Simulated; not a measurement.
# MgO (4H polytype) (P6_3mc): G0W0 under other settings

A base run on MgO (4H polytype) (P6_3mc), then changed inputs.

Calculated with an electronic-structure code; G0W0 on LDA, plane waves, PAW; PAW set soft_1.

This is a report of a sequence of runs, with most program output left out.

The structure was built from a prototype and need not be the compound's stable phase.

### 1. The starting structure

The structure is hexagonal, space group P6_3mc (No. 186). The conventional cell has a = 3.216 Å, b = 3.216 Å, c = 10.283 Å, α = 90.00°, β = 90.00°, γ = 120.00°. Mg has 4 O at 1.95 to 1.97 Å nearest. Nearest to Mg lie 4 O at 1.95 to 1.96 Å. Nearest to O lie 4 Mg at 1.96 to 1.97 Å. Nearest to O lie 4 Mg at 1.95 Å. Farther neighbours and most contacts between anions are not listed.

Structure file:

```cif
data_structure
_symmetry_space_group_name_H-M 'P6_3mc'
_symmetry_Int_Tables_number 186
_cell_length_a 3.2156
_cell_length_b 3.2156
_cell_length_c 10.2833
_cell_angle_alpha 90.000
_cell_angle_beta 90.000
_cell_angle_gamma 120.000
_cell_volume 92.09
loop_
_atom_site_label
_atom_site_type_symbol
_atom_site_symmetry_multiplicity
_atom_site_Wyckoff_symbol
_atom_site_fract_x
_atom_site_fract_y
_atom_site_fract_z
_atom_site_occupancy
Mg1 Mg 2 a 0.00000 0.00000 0.99778 1
Mg2 Mg 2 b 0.33333 0.66667 0.24911 1
O1 O 2 a 0.00000 0.00000 0.18923 1
O2 O 2 b 0.33333 0.66667 0.43888 1
```

The structure was relaxed with LDA. This is not the form that MgO usually takes at ambient conditions. The runs that relaxed it are not among those shown.

### 2. The base run: 6×6×2 mesh, 274 empty bands, screening to 120 eV, PAW set soft_1 files

G0W0 replaces the xc potential by the self-energy, built once from these orbitals. Only a window of levels is corrected, while the sums run over the empty bands that the input names. This step takes PAW set soft_1 files.

The input, input.yaml:

```yaml
crystal:
  lattice:
    - [3.2156474705, 0.0, 0.0]
    - [-1.6078237353, 2.7848323991, 0.0]
    - [0.0, 0.0, 10.2832698745]
  atoms:
    - { symbol: Mg, position: [0.0, 0.0, -0.0022218417] }
    - { symbol: Mg, position: [0.3333333333, 0.6666666667, 0.2491126581] }
    - { symbol: Mg, position: [0.0, 0.0, 0.4977781583] }
    - { symbol: Mg, position: [0.6666666667, 0.3333333333, 0.7491126581] }
    - { symbol: O, position: [0.0, 0.0, 0.1892272191] }
    - { symbol: O, position: [0.3333333333, 0.6666666667, 0.4388819645] }
    - { symbol: O, position: [0.0, 0.0, 0.6892272191] }
    - { symbol: O, position: [0.6666666667, 0.3333333333, 0.9388819645] }
kpoints:
  mp_grid: { grid: [6, 6, 2] }
hamiltonian:
  xc: lda
  pseudopotentials: { kind: paw, paw: { folder: soft_1 }, xc_functional: pbe }
scf:
  occupations: { method: fixed }
gw:
  n_empty_bands: 274
  ecut_chi: 120.0
  qp_bands: [v2, c2]
  qp_kpoints: band_edges
  screening: { model: contour_deformation }
```

Launch:

```bash
$ dft run input.yaml --threads 4 --pin off --max-ram 17510MiB --backend cpu --events-out ev --progress --plain --runs-dir out
```

Elapsed: 3.3 min, on 4 threads of Arm Neoverse V1, shared host; peak memory 1.4 GiB; 12 min of CPU time.

Numbers from this step:

- bands summed: 306
- RPA ε∞ on this mesh (eigenvalues): 2.927, 2.927, 2.962
- plane waves in the screening matrix: 265
- q-points in the mesh: 72
- G0W0 gap on the mesh: 5.888 eV
- k of the valence top: 0, 0, 0
- k of the conduction bottom: 0, 0, 0
- starting gap on the mesh: 3.690 eV
- Z at the valence top: 0.7644
- Z at the conduction bottom: 0.8402
- least direct G0W0 gap on the computed points: 5.888 eV

The gap on the mesh goes from 3.69 eV to 5.89 eV, a correction of +2.20 eV. Between the two edge states, bare exchange in place of the xc potential would open the gap by 9.87 eV, and correlation takes back 7.68 eV.

### 3. Variant: accuracy level

Edit input.yaml of step 2 so:

```diff
@@ -22,4 +22,4 @@
 gw:
-  n_empty_bands: 274
-  ecut_chi: 120.0
+  n_empty_bands: 209
+  ecut_chi: 100
   qp_bands: [v2, c2]
@@ -27 +27,2 @@
   screening: { model: contour_deformation }
+accuracy: high
```

The job ended after 2 min (4 threads; peak memory 1 GiB; 7.8 min of CPU time).

The G0W0 gap on the mesh is 5.814 eV.

Against the base:

```
              setting   base  variant
          empty bands    274      209
screening cutoff (eV)  120.0      100
             accuracy      -     high
```

```
                                    quantity  variant   base
                    starting gap on the mesh    3.690  3.690
                        G0W0 gap on the mesh    5.814  5.888
least direct G0W0 gap on the computed points    5.814  5.888
                        Z at the valence top    0.766  0.764
                  Z at the conduction bottom    0.841  0.840
```

### 4. Variant: other PAW set

This step: G0W0 on LDA, plane waves, PAW.

Edit input.yaml of step 3 so:

```diff
@@ -18,3 +18,3 @@
   xc: lda
-  pseudopotentials: { kind: paw, paw: { folder: soft_1 }, xc_functional: pbe }
+  pseudopotentials: { kind: paw, source: jth }
 scf:
@@ -27,2 +27 @@
   screening: { model: contour_deformation }
-accuracy: high
```

Wall time 5.3 min (4 threads); peak memory 2.9 GiB.

The G0W0 gap on the mesh is 5.797 eV.

Against the base:

```
              setting            base  variant
                files  PAW set soft_1  JTH PAW
          empty bands             274      209
screening cutoff (eV)           120.0      100
```

```
                                    quantity  variant   base
                    starting gap on the mesh    3.687  3.690
                        G0W0 gap on the mesh    5.797  5.888
least direct G0W0 gap on the computed points    5.797  5.888
                        Z at the valence top    0.765  0.764
                  Z at the conduction bottom    0.840  0.840
```

### 5. What came out

```json
{
 "base": "5.89 eV, 3.3 min",
 "accuracy level": "5.81 eV, 2 min",
 "other PAW set": "5.80 eV, 5.3 min"
}
```

What this shows: Accuracy level: the gap moves by −0.07 eV. The variant differs from the base in empty bands, screening cutoff and accuracy together, so the change can't be laid to one of them. Other PAW set: the gap moves by −0.09 eV (the plane-wave cutoff goes from 420 to 1380 eV). The variant differs from the base in files, empty bands and screening cutoff together, so the change can't be laid to one of them. All runs here use a coarse mesh and modest cutoffs; they test settings and are not final values.

[Paths, hosts, dates, memory and timing lines, banners, echoed tables and standing remarks are left out of the program output.]

[Logs are printed without paths, hosts, clocks, repeated set-up lines and the standing remarks that a program may print on its own settings, such as how far it seeks lower states.]

[Runs of the session that timed out or met a known fault of the program may be left out.]

[Cells called generated may have been cut or substituted from an entry of the Crystallography Open Database or the Materials Project.]

[Hosts, paths, dates, database ids (printed as entryN), source tags and the programs' standing remarks are cut or masked in the printed files.]
